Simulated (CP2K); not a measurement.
# Near-edge X-ray absorption of oxetane by TDDFT

Aim: the absorption lines of gas-phase oxetane (C K edge), atom by atom, and how they depend on functional, basis and the core-level correction.

Calculated with CP2K 2026.2; linear-response TDDFT with core-valence separation, all-electron GAPW.

## Step 1: The starting structure

Bond lengths: C1–C2 1.524 Å, C2–O3 1.446 Å, C1–C4 1.524 Å, O3–C4 1.446 Å, C1–H5 1.093 Å, C1–H6 1.093 Å, C2–H7 1.094 Å, C2–H8 1.093 Å, C4–H9 1.094 Å, C4–H10 1.094 Å. Angles: C1–C2–O3 91.9°, C1–C2–H7 115.4°, C1–C2–H8 115.3°, O3–C2–H7 111.4°, O3–C2–H8 111.6°, H7–C2–H8 110.0°, C2–C1–C4 85.1°, C2–C1–H5 114.8°, C2–C1–H6 115.0°, C4–C1–H5 114.8°, C4–C1–H6 115.0°, H5–C1–H6 110.2°, C2–O3–C4 91.0°, C1–C4–O3 91.9°.

## Step 2: Geometry

The start structure is a rough guess, built from the bonding pattern.

run.inp reads:

```
&GLOBAL
  PROJECT mol
  RUN_TYPE GEO_OPT
  PRINT_LEVEL LOW
  PREFERRED_DIAG_LIBRARY SCALAPACK
&END GLOBAL
&MOTION
  &GEO_OPT
    OPTIMIZER BFGS
    MAX_ITER 60
    MAX_FORCE 6.0E-4
    MAX_DR 6.0E-3
    RMS_DR 3.0E-3
  &END GEO_OPT
&END MOTION
&FORCE_EVAL
  &DFT
    BASIS_SET_FILE_NAME BASIS_MOLOPT_UZH
    POTENTIAL_FILE_NAME POTENTIAL_UZH
    CHARGE 0
    &MGRID
      CUTOFF 320
      REL_CUTOFF 40
    &END MGRID
    &SCF
      EPS_SCF 1.0E-6
      MAX_SCF 60
    &END SCF
    &XC
      &XC_FUNCTIONAL PBE
      &END XC_FUNCTIONAL
    &END XC
  &END DFT
  &SUBSYS
    &CELL
      ABC 11 11 11
      PERIODIC XYZ
    &END CELL
    &TOPOLOGY
      &CENTER_COORDINATES
      &END CENTER_COORDINATES
    &END TOPOLOGY
    &COORD
      C    -0.083100    0.624700   -0.472100
      C     1.060300   -0.199200    0.109200
      O     0.144200   -1.028200    0.859800
      C    -0.989400   -0.331500    0.294800
      H    -0.119300    1.662600   -0.131900
      H    -0.178700    0.580500   -1.559600
      H     1.629600   -0.787900   -0.615600
      H     1.742300    0.345700    0.767700
      H    -1.606600    0.129600    1.070900
      H    -1.599500   -0.996300   -0.323300
    &END COORD
    &KIND C
      BASIS_SET TZV2P-MOLOPT-PBE-GTH-q4
      POTENTIAL GTH-PBE-q4
    &END KIND
    &KIND O
      BASIS_SET TZV2P-MOLOPT-PBE-GTH-q6
      POTENTIAL GTH-PBE-q6
    &END KIND
    &KIND H
      BASIS_SET TZV2P-MOLOPT-PBE-GTH-q1
      POTENTIAL GTH-PBE-q1
    &END KIND
  &END SUBSYS
&END FORCE_EVAL
```

Run with:

```console
> OMP_NUM_THREADS=2 cp2k.psmp -i run.inp -o run.out
```

Numbers of over 12 decimals in the logs are rounded to 6 here.

What it wrote:

```text
 [... set-up and first SCF ...]
    13 DIIS/Diag.  0.19E-05    0.7     0.00000064       -36.6107151302 -7.89E-13
  *** SCF run converged in    13 steps ***
  Electronic density on regular grids:        -23.9999999633        0.0000000367
  Core density on regular grids:               23.9999999985       -0.0000000015
  Total charge density on r-space grids:        0.0000000352
  Total charge density g-space grids:           0.0000000352
  Overlap energy of the core charge distribution:               1.7863e-06
[...]
Total charge density on r-space grids:        0.0000000891
  Total charge density g-space grids:           0.0000000891
  Overlap energy of the core charge distribution:               1.52098e-06
  Self energy of the core charge distribution:                -89.974636
  Core Hamiltonian energy:                                     27.358275
  Hartree energy:                                              36.888605
  Exchange-correlation energy:                                -10.884273
  Total energy:                                               -36.612028
 ENERGY| Total FORCE_EVAL ( QS ) energy [hartree]            -36.612028
```

Wall time 62 s (2 threads of Arm Neoverse V2, shared host); peak memory 0.74 GiB.

The optimisation converged. Bond lengths (Å): C1–C2 1.542, C1–C4 1.541, C2–O3 1.465, O3–C4 1.467, C–H 1.095 to 1.101.

## Step 3: C K edge, PBEh(45%), aug-cc-pVDZ

One atom of each bonding pattern is excited: C1 (bonded to 2 C and 2 H) and C2 (bonded to C, O and 2 H), counted 2 times.

run.inp reads:

```
&GLOBAL
  PROJECT mol
  RUN_TYPE ENERGY
  PRINT_LEVEL LOW
  PREFERRED_DIAG_LIBRARY SCALAPACK
&END GLOBAL
&FORCE_EVAL
  &DFT
    BASIS_SET_FILE_NAME EMSL_BASIS_SETS
    POTENTIAL_FILE_NAME POTENTIAL
    AUTO_BASIS RI_XAS MEDIUM
    CHARGE 0
    &MGRID
      CUTOFF 300
      REL_CUTOFF 50
      NGRIDS 5
    &END MGRID
    &QS
      METHOD GAPW
    &END QS
    &POISSON
      PERIODIC NONE
      PSOLVER WAVELET
    &END POISSON
    &SCF
      SCF_GUESS ATOMIC
      EPS_SCF 1.0E-07
      MAX_SCF 60
    &END SCF
    &XC
      &XC_FUNCTIONAL
        &HYB_GGA_XC_PBEH
          _BETA 0.45
        &END HYB_GGA_XC_PBEH
      &END XC_FUNCTIONAL
      &HF
        FRACTION 0.45
        &MEMORY
          MAX_MEMORY 3600
        &END MEMORY
      &END HF
    &END XC
    &XAS_TDP
      &DONOR_STATES
        DEFINE_EXCITED BY_INDEX
        ATOM_LIST 1 2
        STATE_TYPES 1s 1s
        N_SEARCH 4
        LOCALIZE
      &END DONOR_STATES
      TAMM_DANCOFF T
      N_EXCITED 30
      GRID C 150 200
      &KERNEL
        RI_REGION 3
        &XC_FUNCTIONAL
          &HYB_GGA_XC_PBEH
            _BETA 0.45
          &END HYB_GGA_XC_PBEH
        &END XC_FUNCTIONAL
        &EXACT_EXCHANGE
          FRACTION 0.45
        &END EXACT_EXCHANGE
      &END KERNEL
    &END XAS_TDP
    &LOCALIZE
    &END LOCALIZE
  &END DFT
  &SUBSYS
    &CELL
      ABC 12 12 12
      PERIODIC NONE
    &END CELL
    &TOPOLOGY
      &CENTER_COORDINATES
      &END CENTER_COORDINATES
    &END TOPOLOGY
    &COORD
      C    -0.086337    0.631730   -0.479383
      C     1.074876   -0.196367    0.106225
      O     0.151147   -1.050489    0.856393
      C    -1.001513   -0.334147    0.298728
      H    -0.125849    1.674077   -0.144981
      H    -0.186497    0.601572   -1.569687
      H     1.659760   -0.780314   -0.621726
      H     1.762419    0.340014    0.778193
      H    -1.619859    0.113618    1.092030
      H    -1.628147   -0.999694   -0.315794
    &END COORD
    &KIND C
      BASIS_SET aug-cc-pVDZ
      POTENTIAL ALL
    &END KIND
    &KIND O
      BASIS_SET aug-cc-pVDZ
      POTENTIAL ALL
    &END KIND
    &KIND H
      BASIS_SET aug-cc-pVDZ
      POTENTIAL ALL
    &END KIND
  &END SUBSYS
&END FORCE_EVAL
```

What it wrote:

```text
[banner, memory and clock lines left out]
 [... set-up lines ...]
 [... banner ...]
 TOTAL NUMBERS AND MAXIMUM NUMBERS
  Total number of            - Atomic kinds:                                   3
                             - Atoms:                                         10
                             - Shell sets:                                    62
                             - Shells:                                        66
                             - Primitive Cartesian functions:                110
                             - Cartesian basis functions:                    154
                             - Spherical basis functions:                    146
  Maximum angular momentum of the orbital basis functions:                     2
 SCF PARAMETERS         Density guess:                                    ATOMIC
                        max_scf:                                              60
                        max_scf_history:                                       0
                        max_diis:                                              4
                        eps_scf:                                        1.00E-07
                        eps_scf_history:                                0.00E+00
                        eps_diis:                                       1.00E-01
                        eps_eigval:                                     1.00E-05
                        level_shift [a.u.]:                             0.000000
                        Mixing method:                           DIRECT_P_MIXING
                        No outer SCF
 Extrapolation method: initial_guess
 Number of electrons:                                                         32
 Number of occupied orbitals:                                                 16
 Number of molecular orbitals:                                                16
 Number of orbital functions:                                                146
 Number of independent orbital functions:                                    146
 SCF WAVEFUNCTION OPTIMIZATION
  Step     Update method      Time    Convergence         Total energy    Change
     1 P_Mix/Diag. 0.40E+00    6.7     0.37401478      -193.9161901587 -1.94E+02
     2 P_Mix/Diag. 0.40E+00    1.9     0.23527182      -193.3589509857  5.57E-01
     3 P_Mix/Diag. 0.40E+00    1.9     0.15224749      -193.1252204878  2.34E-01
     4 P_Mix/Diag. 0.40E+00    1.8     0.09731284      -193.0230453712  1.02E-01
     5 DIIS/Diag.  0.62E-02    1.8     0.06836697      -192.9758255525  4.72E-02
     6 DIIS/Diag.  0.30E-02    1.8     0.00756376      -192.9256577454  5.02E-02
     7 DIIS/Diag.  0.12E-01    1.8     0.01033132      -192.9254770299  1.81E-04
     8 DIIS/Diag.  0.23E-03    1.9     0.00022461      -192.9256698061 -1.93E-04
     9 DIIS/Diag.  0.17E-03    1.9     0.00017997      -192.9256698403 -3.42E-08
    10 DIIS/Diag.  0.16E-04    1.8     0.00000877      -192.9256699086 -6.84E-08
    11 DIIS/Diag.  0.50E-05    1.9     0.00000305      -192.9256699090 -3.30E-10
    12 DIIS/Diag.  0.35E-05    1.8     0.00000161      -192.9256699090 -3.02E-11
    13 DIIS/Diag.  0.22E-05    1.8     0.00000078      -192.9256699090 -3.13E-12
    14 DIIS/Diag.  0.19E-06    1.9     0.00000008      -192.9256699090 -2.19E-12
  *** SCF run converged in    14 steps ***
  Electronic density on regular grids:        -24.5251304681        7.4748695319
  Core density on regular grids:               32.0000000000       -0.0000000000
  Hard and soft densities (Lebedev):         -156.1498523157     -148.6749825525
  Total Rho_soft + Rho1_hard - Rho1_soft      -32.0000002313
  Total charge density (r-space):              -0.0000002313
  Total Rho_soft + Rho0_soft (g-space):        -0.0000002905
  Overlap energy of the core charge distribution:               4.24453e-06
  Self energy of the core charge distribution:               -168.711204
  Core Hamiltonian energy:                                    -25.548082
  Hartree energy:                                              60.214197
  Exchange-correlation energy:                                 -6.624033
  Hartree-Fock Exchange energy:                               -11.646977
  GAPW| Exc from hard and soft atomic rho1:                    -8.613809
  GAPW| local Eh = 1 center integrals:                        -31.995766
  Total energy:                                              -192.925670
  !===========================================================================!
  !                              XAS TDP                                      !
  !    Starting TDDFPT driven X-rays absorption spectroscopy calculations     !
  !===========================================================================!
  # Create and initialize the XAS_TDP environment
 LOCALIZE| The spread relative to a set of orbitals is computed
 LOCALIZE| Orbitals to be localized: Those with index between          1 and        4
 LOCALIZE| Spread defined by the Berry phase operator
 LOCALIZE| Optimal unitary transformation generated by Jacobi algorithm
  XAS_TDP| Reference calculation: Restricted Closed-Shell Kohn-Sham
  XAS_TDP| Tamm-Dancoff Approximation (TDA): On
  XAS_TDP| Transition Dipole Representation: VELOCITY
  XAS_TDP| EPS_PGF_XAS: 1.0E-05 (= EPS_PGF_ORB)
  XAS_TDP| EPS_FILTER: 1.0E-10
  XAS_TDP| Radial Grid(s) Info: Kind,  na,  nr
                                   C, 150, 200
  XAS_TDP| RI Region's Radius:  3.00 Ang
  XAS_TDP| XC Kernel Functional(s) used for the kernel:
 [... set-up lines ...]
  XAS_TDP| Exact Exchange Kernel: Yes
  EXACT_EXCHANGE| Scale: 0.450
  EXACT_EXCHANGE| Potential : Coulomb
  EXACT_EXCHANGE| EPS_SCREENING: 1.0E-08
  XAS_TDP| Overlap matrix occupation:  1.00
  # Localizing core orbitals for better identification
    Spread Functional     sum_in -w_i ln(|z_in|^2)    sum_in w_i(1-|z_in|^2)
                          sum_in w_i(1-|z_in|^2)/n
    Initial Spread (Berry) :                 0.3527092881        0.3522909484
                                             0.0880727371
    Localization by iterative Jacobi rotation
    Localization  for spin   1 converged in      2 iterations
    Spread Functional     sum_in -w_i ln(|z_in|^2)    sum_in w_i(1-|z_in|^2)
                          sum_in w_i(1-|z_in|^2)/n
    Total Spread (Berry) :                   0.3486178280        0.3482100387
                                             0.0870525097
  # Diagonalize localized MOs wrt the KS matrix in the subspace of each excited
    atom for better donor state identification.
  # Assign the relevant subset of the    4  lowest energy MOs to excited atoms
                    Associated    Associated        Distance to   MO spread (Ang^2)
  Spin  MO index    atom index     atom kind    MO center (Ang)   -w_i ln(|z_ij|^2)
     1         3             2             C          7.714E-05           2.754E-02
     1         4             1             C          2.091E-05           2.756E-02
  # Integrating the xc kernel on the atomic grids ...
      Excited atom, natoms in RI_REGION:
                 1                   10
                 2                   10
  # Computing the RI 3-center Coulomb integrals ...
  # Computing the RI 3-center Exchange integrals for batch    1(/   1) of 2 atoms of kind: C
  # Start of calculations for donor state of type 1s for atom   1 of kind C
    The following localized MO(s) have been associated with the donor state(s)
    based on the overlap with the components of a minimal STO basis:
                                             Spin   MO index     overlap(sum)
                                                1          4          0.99122
    The next best overlap for spin 1 is 0.00000 for MO with index    1
    Mulliken population analysis retricted to the associated MO(s) yields:
                                                  Spin  MO index     charge
                                                     1         4      0.991
    Calculations done:
    First singlet XAS excitation energy (eV):                283.909705
  # Start of calculations for donor state of type 1s for atom   2 of kind C
    The following localized MO(s) have been associated with the donor state(s)
    based on the overlap with the components of a minimal STO basis:
                                             Spin   MO index     overlap(sum)
                                                1          3          0.99388
    The next best overlap for spin 1 is 0.00000 for MO with index    1
    Mulliken population analysis retricted to the associated MO(s) yields:
                                                  Spin  MO index     charge
                                                     1         3      0.994
    Calculations done:
    First singlet XAS excitation energy (eV):                284.558484
  !===========================================================================!
  !     End of TDDFPT driven X-rays absorption spectroscopy calculations      !
  !===========================================================================!
 ENERGY| Total FORCE_EVAL ( QS ) energy [hartree]           -192.925670
```

It took 40 s on 2 threads; peak memory 1.4 GiB; 67 s of CPU time.

146 basis functions. The leading line of an atom is its first one with 35 % of the strongest within 2.5 eV of its lowest line over the strength cut. The first lines with a strength over 0.0015, states within 0.01 eV together:

```tsv
atom	energy (eV)	states	strength, one atom
C1 (bonded to 2 C and 2 H)	283.91	1	0.0080
	284.33	1	0.0197
	284.53	1	0.0097
	284.57	1	0.0032
	285.52	1	0.0044
	286.07	1	0.0130
	286.14	1	0.0021
C2 (bonded to C, O and 2 H), 2 alike	284.56	1	0.0399
	285.18	1	0.0070
	285.65	1	0.0202
	286.00	1	0.0019
	286.73	1	0.0050
	287.04	1	0.0056
	287.14	1	0.0182
```

On this uncorrected scale the thresholds (GW2X ionisation energy less its shift, from the run below) lie at C1 286.0 and C2 287.2 eV; lines above them are discretised continuum.

Broadened with Gaussians of full width 0.5 eV, alike atoms added (oscillator strength per eV; rows of zeros left out):

```tsv
E (eV)	sum	C1	C2
283.50	0.002	0.002	0.000
283.75	0.012	0.012	0.000
284.00	0.030	0.026	0.005
284.25	0.101	0.048	0.053
284.50	0.195	0.051	0.144
284.75	0.123	0.020	0.103
285.00	0.039	0.003	0.036
285.25	0.042	0.004	0.039
285.50	0.077	0.009	0.068
285.75	0.087	0.015	0.072
286.00	0.069	0.041	0.027
286.25	0.066	0.059	0.007
286.50	0.051	0.039	0.012
286.75	0.066	0.026	0.040
287.00	0.112	0.027	0.085
287.25	0.104	0.026	0.079
287.50	0.044	0.010	0.034
287.75	0.062	0.002	0.060
288.00	0.106	0.005	0.101
288.25	0.106	0.020	0.086
288.50	0.077	0.029	0.047
288.75	0.037	0.015	0.023
289.00	0.023	0.004	0.020
289.25	0.042	0.009	0.032
289.50	0.062	0.016	0.046
289.75	0.039	0.008	0.030
290.00	0.017	0.006	0.011
290.25	0.031	0.012	0.020
290.50	0.041	0.008	0.033
290.75	0.033	0.009	0.024
291.00	0.046	0.029	0.017
291.25	0.047	0.028	0.019
291.50	0.024	0.008	0.016
291.75	0.008	0.004	0.004
292.00	0.005	0.004	0.002
292.25	0.012	0.001	0.011
```

## Step 4: GW2X correction, C K edge

Changed: GW2X switched on. The orbitals of the earlier run with this functional and basis are copied in, so most of the SCF is skipped.

Edit run.inp of step 3 so:

```diff
@@ -25,3 +25,3 @@
     &SCF
-      SCF_GUESS ATOMIC
+      SCF_GUESS RESTART
       EPS_SCF 1.0E-07
@@ -64,2 +64,4 @@
       &END KERNEL
+      &GW2X
+      &END GW2X
     &END XAS_TDP
```

What it wrote:

```text
 [... SCF ...]
 Total energy:                                              -192.925670
 [...]
  # Start of calculations for donor state of type 1s for atom   1 of kind C
    The following localized MO(s) have been associated with the donor state(s)
    based on the overlap with the components of a minimal STO basis:
                                             Spin   MO index     overlap(sum)
                                                1          4          0.99122
    The next best overlap for spin 1 is 0.00000 for MO with index    1
    Mulliken population analysis retricted to the associated MO(s) yields:
                                                  Spin  MO index     charge
                                                     1         4      0.991
    - GW2X correction for donor MO with spin  1 and MO index    4:
                             iteration                convergence (eV)
                                     1                       11.525755
                                     2                        1.366161
                                     3                        0.009337
      Final GW2X shift for this donor MO (eV):   6.190245
    Calculations done:
    First singlet XAS excitation energy (eV):                290.099950
    Ionization potentials for XPS (GW2X):                    292.221786
  # Start of calculations for donor state of type 1s for atom   2 of kind C
    The following localized MO(s) have been associated with the donor state(s)
    based on the overlap with the components of a minimal STO basis:
                                             Spin   MO index     overlap(sum)
                                                1          3          0.99388
    The next best overlap for spin 1 is 0.00000 for MO with index    1
    Mulliken population analysis retricted to the associated MO(s) yields:
                                                  Spin  MO index     charge
                                                     1         3      0.994
    - GW2X correction for donor MO with spin  1 and MO index    3:
                             iteration                convergence (eV)
                                     1                       11.457899
                                     2                        1.347454
                                     3                        0.009080
      Final GW2X shift for this donor MO (eV):   6.270162
    Calculations done:
    First singlet XAS excitation energy (eV):                290.828645
    Ionization potentials for XPS (GW2X):                    293.463370
  !===========================================================================!
  !     End of TDDFPT driven X-rays absorption spectroscopy calculations      !
  !===========================================================================!
 ENERGY| Total FORCE_EVAL ( QS ) energy [hartree]           -191.923022
```

Elapsed: 16 s, on 2 threads; peak memory 1.4 GiB; 28 s of CPU time.

The closing ENERGY line (-191.923 Ha) differs from the SCF total energy (-192.926 Ha); it is printed after the GW2X step and isn't used here.

Against PBEh(45%) in aug-cc-pVDZ, the leading lines move by +6.19 eV (C1, to 290.10) and +6.27 eV (C2, to 290.83).

```tsv
atom	GW2X shift (eV)	core ionisation energy (eV)	leading line (eV)	term value (eV)
C1	6.19	292.22	290.10	2.12
C2	6.27	293.46	290.83	2.63
```

(Part 1 of 2 ends here.)

[Banner, clock and machine lines of the logs are left out without a mark of their own.]

[Logs are printed without paths, hosts, clocks, repeated set-up lines and the standing remarks that a program may print on its own settings, such as how far it seeks lower states.]

[Hosts, paths, dates, database ids (printed as entryN), source tags and the programs' standing remarks are cut or masked in the printed files.]
